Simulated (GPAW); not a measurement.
# Settings that the conductance of ethene-1,2-dithiol between two Ag chains needs, part 3 of 3

How do the numerical settings move the conductance of ethene-1,2-dithiol between two Ag chains?

GPAW 26.7.0; GPAW LCAO, PAW setups; Landauer transmission from Green's functions with principal layers (ASE), zero bias.

So far, transmission at the Fermi level (one spin): step 2 (base settings) 0.00224; step 9 (grid spacing 0.26 Å) 0.00226; step 10 (grid spacing 0.22 Å) 0.00223; step 12 (grid spacing 0.14 Å) 0.00223; step 14 (SCF mesh 1×1×1) 0.00224.

## (15) K-points along the junction cell: kz = 6

Input file run.py:

```python
import json
import numpy as np
from ase import Atoms
from ase.transport.calculators import TransportCalculator
from gpaw import GPAW, FermiDirac
from gpaw.lcao.tools import get_lcao_hamiltonian
from scipy.linalg import eigh

# The junction with lead layers at both ends, along the third cell vector
device = Atoms(
    ['Ag', 'Ag', 'Ag', 'Ag', 'Ag', 'Ag', 'S', 'H', 'C', 'C', 'H', 'S', 'Ag', 'Ag', 'Ag', 'Ag', 'Ag', 'Ag'],
    positions=[
        [4.71837, 4.50000, 1.33000],
        [4.71837, 4.50000, 3.99000],
        [4.71837, 4.50000, 6.65000],
        [4.71837, 4.50000, 9.31000],
        [4.71837, 4.50000, 11.97000],
        [4.71837, 4.50000, 14.63000],
        [3.67839, 4.50000, 16.83727],
        [6.18674, 4.50000, 18.26453],
        [4.08575, 4.50000, 18.51956],
        [5.35099, 4.50000, 18.95775],
        [3.25000, 4.50000, 19.21278],
        [5.75835, 4.50000, 20.64004],
        [4.71837, 4.50000, 22.84731],
        [4.71837, 4.50000, 25.50731],
        [4.71837, 4.50000, 28.16731],
        [4.71837, 4.50000, 30.82731],
        [4.71837, 4.50000, 33.48731],
        [4.71837, 4.50000, 36.14731]],
    cell=[[9.43674, 0.0, 0.0], [0.0, 9.0, 0.0], [0.0, 0.0, 37.47731]],
    pbc=True)

# One principal layer of the lead: the first 4 atoms of the device
lead = Atoms(
    ['Ag', 'Ag', 'Ag', 'Ag'],
    positions=[
        [4.71837, 4.50000, 1.33000],
        [4.71837, 4.50000, 3.99000],
        [4.71837, 4.50000, 6.65000],
        [4.71837, 4.50000, 9.31000]],
    cell=[[9.43674, 0.0, 0.0], [0.0, 9.0, 0.0], [0.0, 0.0, 10.64]],
    pbc=True)

settings = dict(mode='lcao', basis='dzp', xc='LDA', h=0.2,
                occupations=FermiDirac(0.1), maxiter=250,
                mixer=dict(beta=0.1, nmaxold=8, weight=100.0),
                convergence=dict(density=0.0001))
energies = np.arange(-2, 2 + 1e-9, 0.05)
eta = 0.0001
n1, n2 = 1, 1
# k and -k transmit alike, so half of the mesh across the current serves
mesh = [(i, j) for i in range(n1) for j in range(n2) if (i, j) <= (-i % n1, -j % n2)]
weights = np.array([1 if (i, j) == (-i % n1, -j % n2) else 2 for i, j in mesh]) / (n1 * n2)

# [... helper functions left out ...]
fermi_lead = ground_state(lead, (1, 1, 11), 'lead.txt')
fermi_device = ground_state(device, (1, 1, 6), 'device.txt')
# [... loop over the mesh left out, but for ...]
        # Shift the lead onto the potential of the device's first layer
        shift = ((H[:, 0, 0] - H0[:, 0, 0]) / S0[0, 0]).real.mean()
# [...]
kT = 8.617333e-5 * 300
bias = [0.1, 0.2, 0.5, 1.0, 1.5, 2.0]
# [... integrals and printing left out ...]
```

On the command line:

```bash
> OMP_NUM_THREADS=1 OPENBLAS_NUM_THREADS=1 python run.py
```

Output:

```text
basis functions: device 386, principal layer 108
Fermi level: lead -4.2359 eV, device -4.1688 eV; lead shifted by 0.0100 eV
largest coupling past the next layer 3.39e-05 eV, largest misfit of the first layer 0.220 eV
  E-E_F (eV)   T (one spin)  [channel counts left out]
    -2.000    4.1365e-01
    -1.950    4.8791e-01
    -1.900    5.6919e-01
    -1.850    6.6131e-01
    -1.800    7.5488e-01
    -1.750    8.4713e-01
    -1.700    9.5342e-01
    -1.650    9.2758e-01
    -1.600    1.4721e-04
    -1.550    8.8807e-05
    -1.500    3.6513e-05
    -1.450    1.5409e-11
    -1.400    4.2956e-12
    -1.350    4.3874e-12
    -1.300    4.7273e-12
    -1.250    5.7866e-12
[...]
1.650    7.5157e-05
     1.700    9.3103e-05
     1.750    1.1308e-04
     1.800    1.3496e-04
     1.850    1.5896e-04
     1.900    1.8504e-04
     1.950    2.1328e-04
     2.000    2.4373e-04
conductance at 300 K: 0.0022541 G0 a cell; thermopower 24.4 uV/K
current from the zero-bias T(E) at 0.1 V: 0.017506 uA
current from the zero-bias T(E) at 0.2 V: 0.035247 uA
current from the zero-bias T(E) at 0.5 V: 0.091329 uA
current from the zero-bias T(E) at 1.0 V: 0.19386 uA
current from the zero-bias T(E) at 1.5 V: 0.3034 uA
current from the zero-bias T(E) at 2.0 V: 0.35229 uA
```

It took 97 s on 1 thread of Arm Neoverse V2, shared host; peak memory 1.5 GiB.

Numbers from this step:

```yaml
thermopower: 24.40 μV/K
largest_misfit_of_the_first_principal_layer: 0.2196 eV
shift_that_aligns_the_lead: 0.009953 eV
transmission_at_the_fermi_level_one_spin: 0.002241
```

One spin. Table of transmission, zone mean by energy, zero at the Fermi level:

```
energy (eV)  transmission, zone mean
     -2.000                    0.414
     -1.800                    0.755
     -1.700                    0.953
     -1.600                   1.5e-4
     -1.400                  4.3e-12
     -1.200                  6.2e-11
     -1.000                  0.00815
     -0.800                  0.00451
     -0.600                  0.00557
     -0.400                  0.00489
     -0.200                  0.00386
      0.000                  0.00224
      0.200                  0.00105
      0.400                   4.6e-4
      0.600                   2.0e-4
      0.800                   7.3e-5
      1.000                   1.7e-5
      1.200                  -4.4e-8
      1.400                   1.4e-5
      1.600                   5.9e-5
      1.800                   1.3e-4
      2.000                   2.4e-4
```

Not self-consistent under bias; the bias window is split evenly. Current through one cell, from the zero-bias transmission against bias:

```
bias (V)  current through one cell, from the zero-bias transmission (nA)
   0.100                                                            17.5
   0.200                                                            35.2
   0.500                                                            91.3
   1.000                                                             194
   1.500                                                             303
   2.000                                                             352
```

The conductance equals that of the base run to 0.2 %.

## (16) Convergence in the k-points along the junction cell

The runs and the base run on one axis.

This step: convergence of the conductance (GPAW 26.7.0).

The conductance stays at 0.00225 G₀ for k-points along the junction cell from 1 to 6.

## (17) Energy step: de = 0.2

The thermal integrals interpolate T(E), so the step must resolve what lies within a few kT of the Fermi level.

This step: GPAW LCAO, PAW setups; Landauer transmission from Green's functions with principal layers (ASE), zero bias (GPAW 26.7.0).

run.py: that of step 15 with these lines changed.

```diff
@@ -48,3 +48,3 @@
                 convergence=dict(density=0.0001))
-energies = np.arange(-2, 2 + 1e-9, 0.05)
+energies = np.arange(-2, 2 + 1e-9, 0.2)
 eta = 0.0001
@@ -57,3 +57,3 @@
 fermi_lead = ground_state(lead, (1, 1, 11), 'lead.txt')
-fermi_device = ground_state(device, (1, 1, 6), 'device.txt')
+fermi_device = ground_state(device, (1, 1, 2), 'device.txt')
 # [... loop over the mesh left out, but for ...]
```

Output:

```text
basis functions: device 386, principal layer 108
Fermi level: lead -4.2359 eV, device -4.1688 eV; lead shifted by 0.0099 eV
largest coupling past the next layer 3.39e-05 eV, largest misfit of the first layer 0.219 eV
  E-E_F (eV)   T (one spin)  [channel counts left out]
    -2.000    4.1366e-01
    -1.800    7.5498e-01
    -1.600    1.4730e-04
    -1.400    4.2954e-12
    -1.200    6.2210e-11
    -1.000    8.1390e-03
    -0.800    4.5103e-03
    -0.600    5.5713e-03
    -0.400    4.8874e-03
    -0.200    3.8573e-03
    -0.000    2.2410e-03
     0.200    1.0468e-03
     0.400    4.5880e-04
     0.600    1.9533e-04
     0.800    7.3130e-05
     1.000    1.6925e-05
     1.200   -4.3606e-08
     1.400    1.4428e-05
     1.600    5.9176e-05
     1.800    1.3497e-04
     2.000    2.4374e-04
conductance at 300 K: 0.0022231 G0 a cell; thermopower 23.35 uV/K
current from the zero-bias T(E) at 0.1 V: 0.017229 uA
current from the zero-bias T(E) at 0.2 V: 0.03457 uA
current from the zero-bias T(E) at 0.5 V: 0.089643 uA
current from the zero-bias T(E) at 1.0 V: 0.19112 uA
current from the zero-bias T(E) at 1.5 V: 0.29577 uA
current from the zero-bias T(E) at 2.0 V: 0.40256 uA
```

Wall time 65 s (1 thread); peak memory 1.5 GiB.

Numbers from this step:

* conductance: 0.002223 G₀
* thermopower: 23.35 μV/K
* largest misfit of the first principal layer: 0.2195 eV
* shift that aligns the lead: 0.009925 eV

One spin. Table of transmission, zone mean by energy, zero at the Fermi level:

```
energy (eV)  transmission, zone mean
      -2.00                    0.414
      -1.80                    0.755
      -1.60                   1.5e-4
      -1.40                  4.3e-12
      -1.20                  6.2e-11
      -1.00                  0.00814
      -0.80                  0.00451
      -0.60                  0.00557
      -0.40                  0.00489
      -0.20                  0.00386
       0.00                  0.00224
       0.20                  0.00105
       0.40                   4.6e-4
       0.60                   2.0e-4
       0.80                   7.3e-5
       1.00                   1.7e-5
       1.20                  -4.4e-8
       1.40                   1.4e-5
       1.60                   5.9e-5
       1.80                   1.3e-4
       2.00                   2.4e-4
```

Not self-consistent under bias; the bias window is split evenly. Table of current through one cell, from the zero-bias transmission by bias:

```
bias (V)  current through one cell, from the zero-bias transmission (nA)
   0.100                                                            17.2
   0.200                                                            34.6
   0.500                                                            89.6
   1.000                                                             191
   1.500                                                             296
   2.000                                                             403
```

The conductance, 0.00222 G₀, lies 1.4 % below that of the base run.

## (18) Energy step: de = 0.1

run.py: that of step 17 with these lines changed.

```diff
@@ -48,3 +48,3 @@
                 convergence=dict(density=0.0001))
-energies = np.arange(-2, 2 + 1e-9, 0.2)
+energies = np.arange(-2, 2 + 1e-9, 0.1)
 eta = 0.0001
```

Output:

```text
basis functions: device 386, principal layer 108
Fermi level: lead -4.2359 eV, device -4.1688 eV; lead shifted by 0.0099 eV
largest coupling past the next layer 3.39e-05 eV, largest misfit of the first layer 0.219 eV
  E-E_F (eV)   T (one spin)  [channel counts left out]
    -2.000    4.1366e-01
    -1.900    5.6923e-01
    -1.800    7.5498e-01
    -1.700    9.5341e-01
    -1.600    1.4730e-04
    -1.500    3.6539e-05
    -1.400    4.2954e-12
    -1.300    4.7269e-12
    -1.200    6.2210e-11
    -1.100    1.0741e-10
    -1.000    8.1390e-03
    -0.900    9.7257e-04
    -0.800    4.5103e-03
    -0.700    5.7260e-03
    -0.600    5.5713e-03
    -0.500    5.2117e-03
[...]
1.300    3.4101e-06
     1.400    1.4428e-05
     1.500    3.2992e-05
     1.600    5.9176e-05
     1.700    9.3110e-05
     1.800    1.3497e-04
     1.900    1.8505e-04
     2.000    2.4374e-04
conductance at 300 K: 0.0022456 G0 a cell; thermopower 24.26 uV/K
current from the zero-bias T(E) at 0.1 V: 0.017437 uA
current from the zero-bias T(E) at 0.2 V: 0.035106 uA
current from the zero-bias T(E) at 0.5 V: 0.090954 uA
current from the zero-bias T(E) at 1.0 V: 0.19328 uA
current from the zero-bias T(E) at 1.5 V: 0.30182 uA
current from the zero-bias T(E) at 2.0 V: 0.36134 uA
```

Run time: 69 s. Hardware: 1 thread; peak memory 1.4 GiB.

Numbers from this step:

```yaml
conductance: 0.002246 G₀
thermopower: 24.26 μV/K
```

One spin. Transmission, zone mean against energy, zero at the Fermi level:

```
energy (eV)  transmission, zone mean
      -2.00                    0.414
      -1.90                    0.569
      -1.80                    0.755
      -1.70                    0.953
      -1.60                   1.5e-4
      -1.50                   3.7e-5
      -1.40                  4.3e-12
      -1.20                  6.2e-11
      -1.10                  1.1e-10
      -1.00                  0.00814
      -0.90                   9.7e-4
      -0.80                  0.00451
      -0.70                  0.00573
      -0.60                  0.00557
      -0.50                  0.00521
      -0.40                  0.00489
      -0.30                  0.00448
      -0.20                  0.00386
      -0.10                  0.00306
       0.00                  0.00224
       0.10                  0.00156
       0.20                  0.00105
       0.30                   6.9e-4
       0.40                   4.6e-4
       0.50                   3.0e-4
       0.60                   2.0e-4
       0.70                   1.2e-4
       0.80                   7.3e-5
       0.90                   3.9e-5
       1.00                   1.7e-5
       1.10                   4.3e-6
       1.20                  -4.4e-8
       1.40                   1.4e-5
       1.50                   3.3e-5
       1.60                   5.9e-5
       1.70                   9.3e-5
       1.80                   1.3e-4
       1.90                   1.9e-4
       2.00                   2.4e-4
```

Not self-consistent under bias; the bias window is split evenly. Table of current through one cell, from the zero-bias transmission by bias:

```
bias (V)  current through one cell, from the zero-bias transmission (nA)
   0.100                                                            17.4
   0.200                                                            35.1
   0.500                                                            91.0
   1.000                                                             193
   1.500                                                             302
   2.000                                                             361
```

The conductance, 0.00225 G₀, lies 0.4 % below that of the base run.

## (19) Energy step: de = 0.025

run.py: that of step 18 with these lines changed.

```diff
@@ -48,3 +48,3 @@
                 convergence=dict(density=0.0001))
-energies = np.arange(-2, 2 + 1e-9, 0.1)
+energies = np.arange(-2, 2 + 1e-9, 0.025)
 eta = 0.0001
```

Output:

```text
basis functions: device 386, principal layer 108
Fermi level: lead -4.2359 eV, device -4.1688 eV; lead shifted by 0.0099 eV
largest coupling past the next layer 3.39e-05 eV, largest misfit of the first layer 0.219 eV
  E-E_F (eV)   T (one spin)  [channel counts left out]
    -2.000    4.1366e-01
    -1.975    4.5155e-01
    -1.950    4.8793e-01
[...]
1.975    2.2824e-04
     2.000    2.4374e-04
conductance at 300 K: 0.0022564 G0 a cell; thermopower 24.43 uV/K
current from the zero-bias T(E) at 0.1 V: 0.017524 uA
current from the zero-bias T(E) at 0.2 V: 0.035281 uA
current from the zero-bias T(E) at 0.5 V: 0.091417 uA
current from the zero-bias T(E) at 1.0 V: 0.19399 uA
current from the zero-bias T(E) at 1.5 V: 0.30375 uA
current from the zero-bias T(E) at 2.0 V: 0.35908 uA
```

Elapsed: 92 s, on 1 thread; peak memory 1.5 GiB.

One spin. The transmission, zone mean by energy, zero at the Fermi level:

```
energy (eV)  transmission, zone mean
     -2.000                    0.414
     -1.900                    0.569
     -1.800                    0.755
     -1.700                    0.953
     -1.675                     1.00
     -1.600                   1.5e-4
     -1.500                   3.7e-5
     -1.400                  4.3e-12
     -1.300                  4.7e-12
     -1.200                  6.2e-11
     -1.100                  1.1e-10
     -1.000                  0.00814
     -0.900                   9.7e-4
     -0.800                  0.00451
     -0.700                  0.00573
     -0.600                  0.00557
     -0.500                  0.00521
     -0.400                  0.00489
     -0.300                  0.00448
     -0.200                  0.00386
     -0.100                  0.00306
      0.000                  0.00224
      0.100                  0.00156
      0.200                  0.00105
      0.300                   6.9e-4
      0.400                   4.6e-4
      0.500                   3.0e-4
      0.600                   2.0e-4
      0.700                   1.2e-4
      0.800                   7.3e-5
      0.900                   3.9e-5
      1.000                   1.7e-5
      1.100                   4.3e-6
      1.200                  -4.4e-8
      1.300                   3.4e-6
      1.400                   1.4e-5
      1.500                   3.3e-5
      1.600                   5.9e-5
      1.700                   9.3e-5
      1.800                   1.3e-4
      1.900                   1.9e-4
      2.000                   2.4e-4
```

The conductance equals that of the base run to 0.2 %.

## (20) Energy step: de = 0.0125

run.py: that of step 19 with these lines changed.

```diff
@@ -48,3 +48,3 @@
                 convergence=dict(density=0.0001))
-energies = np.arange(-2, 2 + 1e-9, 0.025)
+energies = np.arange(-2, 2 + 1e-9, 0.0125)
 eta = 0.0001
```

Output:

```text
basis functions: device 386, principal layer 108
Fermi level: lead -4.2359 eV, device -4.1688 eV; lead shifted by 0.0099 eV
largest coupling past the next layer 3.39e-05 eV, largest misfit of the first layer 0.219 eV
  E-E_F (eV)   T (one spin)  [channel counts left out]
    -2.000    4.1366e-01
    -1.988    4.3337e-01
    -1.975    4.5155e-01
[...]
1.987    2.3592e-04
     2.000    2.4374e-04
conductance at 300 K: 0.0022572 G0 a cell; thermopower 24.43 uV/K
current from the zero-bias T(E) at 0.1 V: 0.017529 uA
current from the zero-bias T(E) at 0.2 V: 0.035291 uA
current from the zero-bias T(E) at 0.5 V: 0.091442 uA
current from the zero-bias T(E) at 1.0 V: 0.19402 uA
current from the zero-bias T(E) at 1.5 V: 0.30385 uA
current from the zero-bias T(E) at 2.0 V: 0.36216 uA
```

It took 2 min on 1 thread; peak memory 1.5 GiB.

The conductance equals that of the base run to 0.2 %.

## (21) Convergence in the energy step

The runs and the base run on one axis.

This step: convergence of the conductance (GPAW 26.7.0).

Conductance against energy step:

```
energy step (eV)  conductance (G₀)
          0.0125           0.00226
          0.0250           0.00226
          0.0500           0.00225
          0.1000           0.00225
          0.2000           0.00222
```

## (22) Summary of results

- conductance at the base settings: 0.00225 G₀
- range over the k-points along the lead (2 to 30): 0.00225 to 0.00225 G₀
- range over the grid spacing (0.14 to 0.3 Å): 0.00225 to 0.00227 G₀
- range over the k-points along the junction cell (1 to 6): 0.00225 to 0.00225 G₀
- range over the energy step (0.0125 to 0.2 eV): 0.00222 to 0.00226 G₀

At the base settings the conductance, averaged at 300 K, is 0.00225 G₀. In the k-points along the lead, no value tried moves the conductance by 3 %. In the grid spacing, no value tried moves the conductance by 3 %. In the k-points along the junction cell, no value tried moves the conductance by 3 %. In the energy step, no value tried moves the conductance by 3 %. T is read at the junction's Fermi level after the lead is aligned to it, so the test of the lead's mesh is blind to a shift of the lead's own level. Over the ranges tried, the energy step moves it most, counted as a ratio. The geometry was built from estimated bond lengths and not relaxed, so the numbers describe this model structure. Chains and heavy atoms lie in or near one plane, so the lead's one s-like channel couples little or not at all to the π orbitals, which are odd under that mirror; the current goes mainly through σ states, and a contact out of the plane would conduct differently. An evenly spaced straight chain is an idealisation: free chains tend to dimerise, zigzag or, where a band edge lies near the Fermi level, turn magnetic. The currents use the zero-bias T(E) throughout, which holds only while the bias is small against the distance to the nearest feature.

[Logs are printed without paths, hosts, clocks, repeated set-up lines and the standing remarks that a program may print on its own settings, such as how far it seeks lower states.]

[Hosts, paths, dates, database ids (printed as entryN), source tags and the programs' standing remarks are cut or masked in the printed files.]
